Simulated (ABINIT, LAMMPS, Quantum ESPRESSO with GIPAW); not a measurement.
# Si11B4O28: which units give the 17O lines?

The model is an amorphous boron-doped silica of 43 atoms, Si11B4O28, relaxed by DFT. Its 17O parameters were calculated by GIPAW (PBE, shifts against liquid water), field gradients by PAW.

Simulated spectrum: 17O fast MAS, 9.4 T (54.3 MHz), central transition to second order, lines broadened by 8 ppm; rigid lattice, with dipolar and J couplings and satellite transitions left out.

δ (ppm), intensity and a bar:
```
      144       0.00 
      135       0.00 
      125       0.00 
      115       0.00 
      105       0.01 
       95       0.03 #
       85       0.04 #
       75       0.08 ##
       65       0.14 ####
       56       0.20 ######
       46       0.31 #########
       36       0.42 #############
       26       0.64 ###################
       16       0.90 ###########################
        6       1.00 ##############################
        3       1.00 ##############################
       -4       0.94 ############################
      -14       0.77 #######################
      -23       0.73 ######################
      -33       0.71 #####################
      -43       0.65 ###################
      -53       0.52 ################
      -63       0.45 ##############
      -73       0.26 ########
      -83       0.19 ######
      -93       0.11 ###
     -102       0.06 ##
     -112       0.05 ##
     -122       0.03 #
     -132       0.02 #
     -142       0.01 
     -152       0.01 
     -162       0.00 
     -172       0.00 
     -181       0.00 
     -191       0.00 
     -200       0.00
```

Well-separated maxima, weaker and overlapping ones left out (ppm: height): 3: 1.00.

| line | δ_iso (ppm) | \|C_Q\| (MHz) | η_Q |
| --- | --- | --- | --- |
| 1 | 106.5 | 4.66 | 0.47 |
| 2 | 82.8 | 5.24 | 0.58 |
| 3 | 77.5 | 5.33 | 0.30 |
| 4 | 75.5 | 5.13 | 0.64 |
| 5 | 75.3 | 4.97 | 0.76 |
| 6 | 73.4 | 5.16 | 0.66 |
| 7 | 70.1 | 6.25 | 0.29 |
| 8 | 67.4 | 5.89 | 0.61 |
| 9 | 61.4 | 5.85 | 0.20 |
| 10 | 58.4 | 5.37 | 0.87 |
| 11 | 57.3 | 6.01 | 0.50 |
| 12 | 56.6 | 5.81 | 0.30 |
| 13 | 51.9 | 4.86 | 0.54 |
| 14 | 47.4 | 5.21 | 0.22 |
| 15 | 46.1 | 5.26 | 0.43 |
| 16 | 45.4 | 5.37 | 0.04 |
| 17 | 44.2 | 5.08 | 0.30 |
| 18 | 43.2 | 5.94 | 0.10 |
| 19 | 43.1 | 4.92 | 0.44 |
| 20 | 42.4 | 5.61 | 0.22 |
| 21 | 41.6 | 5.75 | 0.14 |
| 22 | 41.1 | 5.70 | 0.20 |
| 23 | 40.7 | 5.82 | 0.15 |
| 24 | 38.6 | 5.82 | 0.01 |
| 25 | 36.9 | 5.49 | 0.30 |
| 26 | 34.6 | 5.62 | 0.14 |
| 27 | 26.4 | 6.02 | 0.03 |
| 28 | 25.8 | 5.95 | 0.06 |

Which structural unit stands behind each line?

In the model: bridging B-O-B: line 1; bridging B-O-Si: lines 2, 3, 4, 5, 6, 7, 8, 10, 11, 12; bridging Si-O-Si: lines 9, 13, 14, 15, 16, 17, 18, 19, 20, 21, 22, 23, 24, 25, 26, 27, 28. Some classes lie closer than the error of the calculation, or overlap, so these parameters alone don't settle every line.

| atom | surroundings | mean bond (Å) | bridge angle (°) | δ_iso (ppm) |
| --- | --- | --- | --- | --- |
| O36 | bridging B-O-B | 1.385 | 114 | 106.5 |
| O42 | bridging B-O-Si | 1.512 | 130 | 82.8 |
| O23 | bridging B-O-Si | 1.509 | 136 | 77.5 |
| O31 | bridging B-O-Si | 1.501 | 132 | 75.5 |
| O39 | bridging B-O-Si | 1.502 | 132 | 75.3 |
| O37 | bridging B-O-Si | 1.502 | 126 | 73.4 |
| O20 | bridging B-O-Si | 1.521 | 156 | 70.1 |
| O38 | bridging B-O-Si | 1.485 | 160 | 67.4 |
| O34 | bridging Si-O-Si | 1.641 | 147 | 61.4 |
| O28 | bridging B-O-Si | 1.506 | 127 | 58.4 |
| O33 | bridging B-O-Si | 1.482 | 161 | 57.3 |
| O35 | bridging B-O-Si | 1.501 | 144 | 56.6 |
| O18 | bridging Si-O-Si | 1.645 | 122 | 51.9 |
| O25 | bridging Si-O-Si | 1.634 | 139 | 47.4 |
| O26 | bridging Si-O-Si | 1.645 | 127 | 46.1 |
| O21 | bridging Si-O-Si | 1.627 | 150 | 45.4 |
| O32 | bridging Si-O-Si | 1.627 | 138 | 44.2 |
| O24 | bridging Si-O-Si | 1.634 | 174 | 43.2 |
| O43 | bridging Si-O-Si | 1.630 | 132 | 43.1 |
| O40 | bridging Si-O-Si | 1.628 | 155 | 42.4 |
| O27 | bridging Si-O-Si | 1.645 | 149 | 41.6 |
| O22 | bridging Si-O-Si | 1.647 | 135 | 41.1 |
| O19 | bridging Si-O-Si | 1.620 | 152 | 40.7 |
| O30 | bridging Si-O-Si | 1.626 | 164 | 38.6 |
| O41 | bridging Si-O-Si | 1.642 | 135 | 36.9 |
| O17 | bridging Si-O-Si | 1.620 | 151 | 34.6 |
| O29 | bridging Si-O-Si | 1.614 | 178 | 26.4 |
| O16 | bridging Si-O-Si | 1.626 | 160 | 25.8 |

A cell this small, quenched at 100 K/ps, samples local units but gives no reliable shares of them. In tests on quartz and corundum these datasets gave field gradients at O and Al 7 to 9 % below those of a second PAW code. The response used a single k-point, (¼, ¼, ¼). In tests on three oxide cells of about 25 atoms that left errors of 1 to 3.5 ppm on Si and Al, under 1 ppm on B, Li and H and 5 to 12 ppm on O (r.m.s., against a shifted 2×2×2 mesh); other nuclei were not tested. Spans missed by up to 10 ppm on Si and Al and by tens of ppm on O, so none are given for anions. The reference line of 17O has a scatter of 5.2 ppm. gipaw.x counted a few levels as not converged, no more than the empty bands of the run.

Wall times in the study that this comes from, which may hold more runs than are used here (PBE, Si11B4O28, 43 atoms), on shared hosts:

| program | run | k-mesh | cutoff | hardware | wall time |
| --- | --- | --- | --- | --- | --- |
| Quantum ESPRESSO's pw.x | SCF | 1×1×1 | 50 Ry | 8 MPI ranks of Arm Neoverse N1 | 2.8 min |
| Quantum ESPRESSO's gipaw.x | NMR shieldings | 1×1×1 | 50 Ry | 8 MPI ranks of Arm Neoverse N1 | 20 min |

Each time is that of one step. Some steps read the files of earlier runs, which need not all be listed here.

[Logs are printed without paths, hosts, clocks, repeated set-up lines and the standing remarks that a program may print on its own settings, such as how far it seeks lower states.]

[Hosts, paths, dates, database ids (printed as entryN), source tags and the programs' standing remarks are cut or masked in the printed files.]

[Where a shifted k mesh is named, it is that of the shielding runs; field gradients and relaxations by the unnamed code can have run on the unshifted mesh.]

[This study's Quantum ESPRESSO runs used a patched development version (8.0dev).]
